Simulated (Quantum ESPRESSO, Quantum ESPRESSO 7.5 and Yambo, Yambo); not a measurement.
# NiSeS (1T monolayer (Janus)): G0W0 with and without spin-orbit coupling

Is the spin-orbit change of the gap of NiSeS (1T monolayer (Janus)) the same in DFT and in GW?

Calculated with Quantum ESPRESSO 7.5 and Yambo 5.3.0; PBE and many-body steps on it, plane waves.

This is a report of a sequence of runs, with most program output left out.

**1. Starting point**

The cell holds 3 atoms: 1 Ni, 1 S and 1 Se. Its edges and angles: a = 3.444 Å, b = 3.444 Å, c = 15.000 Å, α = 90.0°, β = 90.0°, γ = 120.0°. Vacuum lies along c.

Coordinates:

```cif
data_structure
_symmetry_space_group_name_H-M 'P 1'
_symmetry_Int_Tables_number 1
_cell_length_a 3.4439
_cell_length_b 3.4439
_cell_length_c 15.0000
_cell_angle_alpha 90.000
_cell_angle_beta 90.000
_cell_angle_gamma 120.000
_cell_volume 154.07
loop_
_atom_site_label
_atom_site_type_symbol
_atom_site_fract_x
_atom_site_fract_y
_atom_site_fract_z
_atom_site_occupancy
Ni1 Ni 0.00000 0.00000 0.50354 1
S2 S 0.33333 0.66667 0.57846 1
Se3 Se 0.66667 0.33333 0.41800 1
```

The structure was relaxed with PBE. The runs that relaxed it are not among those shown.

**2. Empty states on the mesh, 6×6×1 mesh, 107 bands**

This step: Quantum ESPRESSO 7.5; DFT, PBE, plane waves, norm-conserving pseudopotentials.

The sums over transitions need many empty states on a uniform mesh; this step solves for them.

Contents of pw.in:

```
&control
  calculation = 'nscf'
  prefix = 'x'
  outdir = 'o'
  pseudo_dir = 'pseudo'
/
&system
  ibrav = 0
  nat = 3
  ntyp = 3
  ecutwfc = 104.0
  nbnd = 107
  force_symmorphic = .true.
/
&electrons
  conv_thr = 1e-9
  electron_maxstep = 80
  diago_full_acc = .true.
  diago_thr_init = 5e-6
/
ATOMIC_SPECIES
  Ni 58.693 Ni.upf
  S 32.06 S.upf
  Se 78.971 Se.upf
CELL_PARAMETERS angstrom
  3.4439091558 0.0000000001 0.0000000000
  -1.7219545779 2.9825128172 0.0000000000
  0.0000000000 0.0000000000 15.0000000000
ATOMIC_POSITIONS crystal
  Ni 0.0000000000 0.0000000000 0.5035395504
  S 0.3333333333 0.6666666667 0.5784614104
  Se 0.6666666667 0.3333333333 0.4179990392
K_POINTS automatic
  6 6 1 0 0 0
```

Run with:

```console
OMP_NUM_THREADS=1 mpirun -n 4 pw.x -nk 4 -in pw.in > pw.out
```

It took 41 s on 4 MPI ranks of Arm Neoverse V1, shared host; peak memory 1.1 GiB.

This step gave:

| Item | Value |
| --- | --- |
| gap | 0.4499 eV |
| k of the valence top | 0, 0, 0 |
| k of the conduction bottom | 0.3333, 0.3333, 0 |
| least direct gap | 0.9163 eV |
| k points computed | 7 |
| lowest point of the top converged band, above the valence top | 37.60 eV |

On this mesh the gap is 0.450 eV.

The density comes from a self-consistent run that is not shown.

**3. Conversion and set-up**

This step: Yambo 5.3.0; conversion and set-up on PBE, plane waves, norm-conserving pseudopotentials.

The states are converted to the many-body program's format and the q mesh is built.

Run with:

```console
(cd o/x.save; p2y > p2y.log; mv SAVE ../..); yambo > setup.log
```

**4. Scalar-relativistic**

Now the one-shot GW correction: screening in the RPA, then the self-energy of the levels asked for.

This step: G0W0 on PBE, plane waves, norm-conserving pseudopotentials.

Contents of gw1.in:

```
HF_and_locXC
gw0
dyson
ppa
em1d
rim_cut
rim_w
RandQpts= 3000000
RandGvec= 100 RL
CUTGeo= "slab z"
RandGvecW= 9 RL
EXXRLvcs= 104 Ry
VXCRLvcs= 416 Ry
Chimod= "HARTREE"
% BndsRnXp
 1 | 107 |
%
NGsBlkXp= 8 Ry
% LongDrXp
 1 | 1 | 0 |
%
% GbndRnge
 1 | 107 |
%
DysSolver= "n"
ExtendOut
PPAPntXp= 27.21138 eV
% QPkrange
 1 | 1 | 23 | 26 |
 7 | 7 | 23 | 26 |
 2 | 2 | 23 | 26 |
%
```

Run with:

```console
OMP_NUM_THREADS=1 mpirun -n 4 yambo -F gw1.in -J gw1 -C gw1 > gw1.log
```

This step gave:

- G0W0 gap on the points computed: 1.135 eV
- starting gap on the mesh: 0.4499 eV
- k of the valence top: 0, 0, 0
- k of the conduction bottom: 0.3333, 0.3333, 0
- least direct G0W0 gap on the computed points: 1.607 eV
- Z at the valence top: 0.6556
- Z at the conduction bottom: 0.6263

The gap on the mesh goes from 0.45 eV to 1.13 eV, a correction of +0.68 eV.

**5. Empty states on the mesh, 6×6×1 mesh, 214 bands**

This step: Quantum ESPRESSO 7.5; DFT, PBE with spin-orbit coupling, plane waves, norm-conserving pseudopotentials.

pw.in, as its differences from that of step 2:

```diff
@@ -11,4 +11,6 @@
   ecutwfc = 104.0
-  nbnd = 107
+  nbnd = 214
   force_symmorphic = .true.
+  noncolin = .true.
+  lspinorb = .true.
 /
```

Run with:

```console
OMP_NUM_THREADS=1 mpirun -n 4 pw.x -nk 4 -in pw.in > pw.out
```

It took 4 min on 4 MPI ranks; peak memory 3.1 GiB.

Numbers from this step:

```yaml
gap: 0.3178 eV
k_of_the_valence_top: 0, 0, 0
k_of_the_conduction_bottom: 0.3333, 0.3333, 0
least_direct_gap: 0.8631 eV
k_points_computed: 7
lowest_point_of_the_top_converged_band_above_the_valence_top: 37.50 eV
```

On this mesh the gap is 0.318 eV.

The density comes from a self-consistent run that is not shown, made with spin-orbit coupling and fully relativistic files.

**6. Conversion and set-up**

This step: Yambo 5.3.0; conversion and set-up on PBE with spin-orbit coupling, plane waves, norm-conserving pseudopotentials.

Run with:

```console
(cd o/x.save; p2y > p2y.log; mv SAVE ../..); yambo > setup.log
```

**7. With spin-orbit coupling**

This step: G0W0 on PBE with spin-orbit coupling, plane waves, norm-conserving pseudopotentials.

Contents of gw3.in:

```
HF_and_locXC
gw0
dyson
ppa
em1d
rim_cut
rim_w
RandQpts= 3000000
RandGvec= 100 RL
CUTGeo= "slab z"
RandGvecW= 9 RL
EXXRLvcs= 104 Ry
VXCRLvcs= 416 Ry
Chimod= "HARTREE"
% BndsRnXp
 1 | 214 |
%
NGsBlkXp= 8 Ry
% LongDrXp
 1 | 1 | 0 |
%
% GbndRnge
 1 | 214 |
%
DysSolver= "n"
ExtendOut
PPAPntXp= 27.21138 eV
% QPkrange
 1 | 1 | 45 | 52 |
 7 | 7 | 45 | 52 |
 2 | 2 | 45 | 52 |
%
```

Run with:

```console
OMP_NUM_THREADS=1 mpirun -n 4 yambo -F gw3.in -J gw3 -C gw3 > gw3.log
```

Numbers from this step:

```
G0W0 gap on the points computed              : 1.006 eV
starting gap on the mesh                     : 0.3178 eV
k of the valence top                         : 0, 0, 0
k of the conduction bottom                   : 0.3333, 0.3333, 0
least direct G0W0 gap on the computed points : 1.577 eV
Z at the valence top                         : 0.6535
Z at the conduction bottom                   : 0.6243
```

Against G0W0 in Yambo (6×6×1 mesh, 107 bands, screening to 108.8 eV, Godby-Needs plasmon pole), the gap moves by −0.129 eV.

**8. Side by side**

```
                     run   mesh  bands  screening cutoff (eV)  DFT gap (eV)  gap on the mesh (eV)  direct (eV)
     scalar-relativistic  6×6×1    107                  108.8         0.450                 1.135        1.607
with spin-orbit coupling  6×6×1    214                  108.8         0.318                 1.006        1.577
```

**9. Results**

```
scalar-relativistic      : 1.135 eV
with spin-orbit coupling : 1.006 eV
known limits             : not at the basis limit; no spin polarisation; d states lean on the start; no spin-orbit coupling in some runs
```

**Reading.** With spin-orbit coupling: −0.129 eV against scalar-relativistic, −0.132 eV of it in the start. Bands and cutoff are finite, so the gap is not at the basis limit. The miss can reach some tenths of an eV and take either sign; the mesh is an error of its own. In the G0W0 runs levels were corrected at 3 k points alone, so a gap called «on the mesh» is the least over those, and an edge elsewhere would be missed. A denser mesh or path gives a starting gap of 0.38 eV: the GW mesh misses a band edge, so its gaps are not the fundamental one. The runs have no spin polarisation. For a closed low-spin shell that is the natural state; where a d or f shell is open it is a constraint, and the gap is then not the crystal's own. With d states at the gap, one-shot GW leans hard on its start.

[Paths, hosts, dates, memory and timing lines, banners, echoed tables and standing remarks are left out of the program output.]

[Logs are printed without paths, hosts, clocks, repeated set-up lines and the standing remarks that a program may print on its own settings, such as how far it seeks lower states.]

[Runs of the session that timed out or met a known fault of the program may be left out.]

[Hosts, paths, dates, database ids (printed as entryN), source tags and the programs' standing remarks are cut or masked in the printed files.]
